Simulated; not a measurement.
# Hf chain started as a dimerised line: one chain at several levels of theory, part 4 of 4

Aim: how far do the period, the moment and the conductance of the Hf chain started as a dimerised line depend on the functional, the datasets and spin-orbit coupling, and at what cost?

DFT PBE, plane waves, PAW; relaxation of a chain's period (the session's first sound run).

So far. Step 11 (Relaxation of atoms and period, cutoff 1143 eV): The cell's length comes to 5.306 Å, -0.1 % against the first run, with no moment. That is -20 % against the start, more than a small adjustment. Step 12 (Relaxing the period): The cell's length comes to 5.310 Å, +0.0 % against the first run, with spin left out. That is -20 % against the start, more than a small adjustment.

### 14. With spin-orbit coupling

This step: DFT PBE, plane waves, fully relativistic PAW; channels of a perfect chain with spin-orbit coupling.

Spin-orbit coupling mixes the spins and splits bands that cross or touch without it, so it can open or close channels. Fully relativistic datasets take the place of the scalar ones. The window is narrow, since spinor matrices are twice as large.

input.yaml reads:

```yaml
crystal:
  lattice:
    - [7.5, 0.0, 0.0]
    - [0.0, 7.5, 0.0]
    - [0.0, 0.0, 5.3101264388]
  atoms:
    - { symbol: Hf, position: [0.5, 0.5, 0.000308327] }
    - { symbol: Hf, position: [0.5, 0.5, 0.449691673] }
kpoints:
  mp_grid: { grid: [1, 1, 16] }
  band_path: { path: ["Γ", Z], npoints: 60 }
scf:
  occupations: { method: fermi_dirac, width: 0.05 }
hamiltonian:
  xc: pbe
  pseudopotentials: { kind: paw_fr }
output:
  transmission:
    e_range: [-0.42, 0.42]
    de: 0.035
    kmesh: [1, 1]
    reduced_basis: false
    leads: [[0, 0]]
magnetization:
  noncollinear: true
  spin_orbit: true
```

The run is started by

```console
> dft run input.yaml --threads 4 --pin off --max-ram 8192MiB --backend cpu --events-out ev --progress --plain --runs-dir out
```

Numbers of over 12 decimals in the logs are rounded to 6 here.

Log:

```text
[...]
non-collinear run that drives no moment, with spin-orbit: no starting moment large enough to seed its density (crystal.atoms[].spin), no starting occupations that ask for one, no magnetisation constraint and no magnetic field, so the semilocal B_xc is pinned to zero
Crystal: 2 atoms, lattice volume = 298.695 Å³
Basis set: ecut = 420 eV, 5913 PW (Γ)
Bands: 64, of which v1, the nominal top of the filled ones, is band 52 counted from 1 (51 counted from 0)
Symmetry: 16 space group operations + 16 with time reversal
[...]
k-points: 9 of 16
Projection manifold: j_resolved (fully-relativistic pseudo-atomic orbitals)
[...]
SCF iter   1: F=—  HF=-31473.870050 eV  |F-HF|=—  |Δ(HF+E_count)|=         —  Δρ=3.49e-2  dr2=6.79e0  dr2_m=0.00e0 (ungated)  ethr=3.10e-3  |M|=0.00e0 ∫|m|=0.00e0 μB  |m|>n=0.0e0 m-floor=0.0e0 τ_xc=0.0e0  β_m=0.30  ⟨swp⟩=7.3  Hψ=1270  notcnv=0
[...]
spin=Noncollinear: Resta preconditioning applied to the charge; magnetization (m_x, m_y, m_z) channels mix plain (no charge-response kernel on spin).
SCF iter   2: F=—  HF=-31472.355114 eV  |F-HF|=—  |Δ(HF+E_count)|=    1.51e0  Δρ=2.13e-2  dr2=2.22e0  dr2_m=0.00e0 (ungated)  ethr=3.10e-3  |M|=0.00e0 ∫|m|=0.00e0 μB  |m|>n=0.0e0 m-floor=0.0e0 τ_xc=0.0e0  β_m=0.49  ⟨swp⟩=3.0  Hψ=459  notcnv=0  defer=14
[...]
SCF iter   9: F=-31471.667790 eV  HF=-31471.667790 eV  |F-HF|=3.97e-9  |Δ(HF+E_count)|=   2.80e-7  Δρ=1.99e-6  dr2=1.43e-8  dr2_m=0.00e0 (ungated)  ethr=1.92e-10  |M|=0.00e0 ∫|m|=0.00e0 μB  |m|>n=0.0e0 m-floor=0.0e0 τ_xc=0.0e0  ⟨swp⟩=9.1  Hψ=1190  notcnv=0
SCF 1 converged in 9 iterations: F = -31471.667790 eV  dr2 = 1.43e-8
[...]
transmission: 7 of 7 steps passed
Second SCF, for the conductance: iteration 1, dr2 1.161e-3 eV
Second SCF, for the conductance: iteration 2, dr2 5.910e-4 eV
Second SCF, for the conductance: iteration 3, dr2 7.661e-5 eV
Second SCF, for the conductance: iteration 4, dr2 3.162e-6 eV
Second SCF, for the conductance: iteration 5, dr2 1.650e-7 eV
Second SCF, for the conductance: iteration 6, dr2 1.030e-8 eV
transmission: 7 of 7 steps passed
SCF converged after 9 iterations
Magnetization: |M| = 0.0000 μB,  M = (+0.0000, +0.0000, +0.0000) μB
Absolute magnetization: 0.0000 μB (∫|m|)
  site 0: m = (+0.0000, +0.0000, +0.0000) μB, |m| = 0.0000 μB  (R = 0.98 Å)
  site 1: m = (+0.0000, +0.0000, +0.0000) μB, |m| = 0.0000 μB  (R = 0.98 Å)
Free energy (F): -31471.667790 eV
[...]
Internal energy: -31471.642593 eV  (E = F + TS)
E sigma→0 (E₀):  -31471.655192 eV
Entropy (-TS):   -0.025197 eV (-12.598 meV/atom)
Fermi energy:    0.278210 eV
[...]
--- Band table (eV; the first three rows and the last of 9) ---
  k-point 0: bands = [... 48 lower, -0.8400, -0.8400, -0.5670, -0.5670, 0.3432, 0.3432, 0.6582, 0.6582, ... 8 higher]
  k-point 1: bands = [... 48 lower, -0.8128, -0.8128, -0.5346, -0.5346, 0.3562, 0.3562, 0.6718, 0.6718, ... 8 higher]
  k-point 2: bands = [... 48 lower, -0.7324, -0.7324, -0.4387, -0.4387, 0.3947, 0.3947, 0.7120, 0.7120, ... 8 higher]
  k-point 8: bands = [... 48 lower, -0.0132, -0.0132, 0.2767, 0.2767, 0.8505, 0.8505, 0.9200, 0.9200, ... 8 higher]
--- Transmission ---
  basis      : 497 plane waves across, 7 finite elements along
  points     : 1, standing for a mesh of 1 x 1
[...]
crystal 0  : Hf2, at the sites [0, 0], period 5.3101 Å: whole cells are its period
[...]
filled         : 0.2 meV over the level at which it is neutral
    channels       : 0.000000e0 of both spins
[...]
slowest decay  : 0.0279 /Å at (0.0000, 0.0000)
```

The job ended after 25 min (4 threads of Arm Neoverse V1, shared host; peak memory 5.3 GiB; 87 min of CPU time).

This step gave:

* energy at zero smearing: -31471.6552 eV
* conductance of the lead as this run defines it: 0.5261 G₀
* slowest decay in the lead at the energy nearest the Fermi level: 0.0279 Å⁻¹
* channels at the energy nearest the Fermi level, both spins: 0
* band gap: 0.06648 eV

The open channels of the lead, both spins by energy, zero at the Fermi level:

energy (eV), open channels of the lead, both spins and a bar:
```
   -0.420       8.00 ##############################
   -0.385       8.00 ##############################
   -0.350       4.00 ###############
   -0.315       4.00 ###############
   -0.280       2.00 ########
   -0.245       2.00 ########
   -0.210       2.00 ########
   -0.175       2.00 ########
   -0.140       2.00 ########
   -0.105       2.00 ########
   -0.070       2.00 ########
   -0.035       2.00 ########
    0.000       0.00 
    0.035       0.00 
    0.070       2.00 ########
    0.105       2.00 ########
    0.140       2.00 ########
    0.175       2.00 ########
    0.210       2.00 ########
    0.245       2.00 ########
    0.280       2.00 ########
    0.315       2.00 ########
    0.350       2.00 ########
    0.385       4.00 ###############
    0.420       4.00 ###############
```

The slowest values at each energy, most degenerate partners merged, listed up to 1.5 1/Å. Table of Im kz of the slowest decaying states by energy, zero at the Fermi level:

| energy (eV) | decay 1 (Å⁻¹) | decay 2 (Å⁻¹) | decay 3 (Å⁻¹) | decay 4 (Å⁻¹) |
| --- | --- | --- | --- | --- |
| -0.420 | 0.424 | 0.534 | 0.836 | 0.888 |
| -0.385 | 0.409 | 0.522 | 0.830 | 0.882 |
| -0.350 | 0.0242 | 0.393 | 0.511 | 0.823 |
| -0.315 | 0.0427 | 0.376 | 0.499 | 0.817 |
| -0.280 | 0.0431 | 0.0537 | 0.358 | 0.486 |
| -0.245 | 0.0617 | 0.0663 | 0.339 | 0.474 |
| -0.210 | 0.0677 | 0.0818 | 0.319 | 0.460 |
| -0.175 | 0.0725 | 0.0935 | 0.297 | 0.447 |
| -0.140 | 0.0761 | 0.103 | 0.273 | 0.433 |
| -0.105 | 0.0790 | 0.111 | 0.246 | 0.418 |
| -0.070 | 0.0812 | 0.117 | 0.216 | 0.402 |
| -0.035 | 0.0827 | 0.122 | 0.180 | 0.386 |
| 0.000 | 0.0279 | 0.0837 | 0.126 | 0.135 |
| 0.035 | 0.0517 | 0.0608 | 0.0841 | 0.130 |
| 0.070 | 0.0664 | 0.0841 | 0.133 | 0.333 |
| 0.105 | 0.0774 | 0.0836 | 0.134 | 0.313 |
| 0.140 | 0.0826 | 0.0861 | 0.136 | 0.291 |
| 0.175 | 0.0811 | 0.0932 | 0.136 | 0.267 |
| 0.210 | 0.0791 | 0.0990 | 0.136 | 0.241 |
| 0.245 | 0.0767 | 0.104 | 0.135 | 0.211 |
| 0.280 | 0.0737 | 0.108 | 0.133 | 0.176 |
| 0.315 | 0.0700 | 0.111 | 0.131 | 0.131 |
| 0.350 | 0.0566 | 0.0657 | 0.113 | 0.128 |
| 0.385 | 0.0605 | 0.115 | 0.123 | 0.657 |
| 0.420 | 0.0542 | 0.115 | 0.117 | 0.647 |

Electronic bands along the path, in eV, zero at the Fermi level:

| point | band 49 | band 50 | band 51 | band 52 | band 53 | band 54 | band 55 | band 56 |
| --- | --- | --- | --- | --- | --- | --- | --- | --- |
| Γ | -1.12 | -1.12 | -0.85 | -0.85 | 0.07 | 0.07 | 0.38 | 0.38 |
| halfway | -0.71 | -0.71 | -0.40 | -0.40 | 0.26 | 0.26 | 0.59 | 0.59 |
| Z | -0.29 | -0.29 | 0.00 | 0.00 | 0.57 | 0.57 | 0.64 | 0.64 |

At the computed energy nearest the Fermi level there are 0 spinor channels, and the thermal average gives 0.526 G₀; the gap is 0.07 eV.

For the conductance of the lead as this run defines it, step 3 gave 0.0123 G₀; this run, with PBE spin-orbit, gives 0.526 G₀.

### 15. The same system on other settings

This step: DFT PBE, plane waves, PAW; channels and complex bands of a perfect chain; changed: crystal.atoms[0].position = [0.5, 0.5, 0.44969167], scf.max_iter = 60.

The input of the run on the perfect lead (PBE) is made doubtful on purpose. The ELF is not written this time.

input.yaml reads:

```yaml
crystal:
  lattice:
    - [7.5, 0.0, 0.0]
    - [0.0, 7.5, 0.0]
    - [0.0, 0.0, 5.3101264388]
  atoms:
    - { symbol: Hf, position: [0.5, 0.5, 0.44969167] }
    - { symbol: Hf, position: [0.5, 0.5, 0.449691673] }
kpoints:
  mp_grid: { grid: [1, 1, 16] }
  band_path: { path: ["Γ", Z], npoints: 60 }
scf:
  occupations: { method: fermi_dirac, width: 0.05 }
  max_iter: 60
hamiltonian:
  xc: pbe
output:
  transmission:
    e_range: [-2, 2]
    de: 0.035
    kmesh: [1, 1]
    reduced_basis: true
    leads: [[0, 0]]
  dos: { projected: true, e_range: [-6, 4] }
  write_potential: true
  write_density: true
  volumetric_format: npy
```

Log:

```text
Error: atoms 0 (Hf) and 1 (Hf) coincide: fractional positions [0.5, 0.5, 0.44969167] and [0.5, 0.5, 0.449691673] are 1.59e-8 Å apart, within the symmetry tolerance 1e-5 (fractional) on every axis — remove the duplicate or separate the sites (indices count the expanded atom list at the failing check: the typed cell's during the `space_group:` round-trip, otherwise the final one with `supercell:` and `defects:` applied)
```

Run time: 0.01 s. Hardware: 4 threads; peak memory 0.07 GiB.

The program refused the input before any cycle.

The program's message: “Error: atoms 0 (Hf) and 1 (Hf) coincide: fractional positions [0.5, 0.5, 0.44969167] and [0.5, 0.5, 0.449691673] are 1.59e-8 Å apart, within the symmetry tolerance 1e-5 (fractional) on every axis — re …”

The change that led to it: crystal.atoms[0].position = [0.5, 0.5, 0.44969167].

### 16. Results

- cell length, PBE: 5.310 Å
- cell length, r2SCAN: 5.308 Å
- cell length, RPBE: 5.381 Å
- cell length, LDA: 5.137 Å
- cell length, PBE, NC files: 5.306 Å
- cell length, PBE, no spin: 5.310 Å
- conductance, PBE: 0.0123 G₀
- gap, PBE: 0.289 eV
- conductance, r2SCAN: 1.9e-5 G₀
- gap, r2SCAN: 0.628 eV
- conductance, RPBE: 0.00149 G₀
- gap, RPBE: 0.396 eV
- conductance, LDA: 0.426 G₀
- gap, LDA: 0.112 eV
- conductance, with spin-orbit coupling: 0.526 G₀
- gap, with spin-orbit coupling: 0.0665 eV

Under PBE the cell's length is 5.31 Å, no moment survives, and a gap of 0.29 eV makes it a semiconductor. The cell's length spans 4.8 % over the functionals, shortest under LDA and longest under RPBE. At the relaxed period the wire is gapped under every functional, from 0.11 eV (LDA) to 0.63 eV (r2SCAN). Weak screening in one dimension makes quasiparticle gaps larger than the semilocal gaps, as a rule. At the relaxed period it is a straight line with bonds of 2.39 and 2.92 Å, as the straight start enforces by symmetry. Spin-orbit coupling changes the gap from 0.29 to 0.07 eV. Transport is coherent and elastic here: the atoms are frozen, so scattering by vibrations plays no part.

[Logs are printed without paths, hosts, clocks, repeated set-up lines and the standing remarks that a program may print on its own settings, such as how far it seeks lower states.]

[Hosts, paths, dates, database ids (printed as entryN), source tags and the programs' standing remarks are cut or masked in the printed files.]
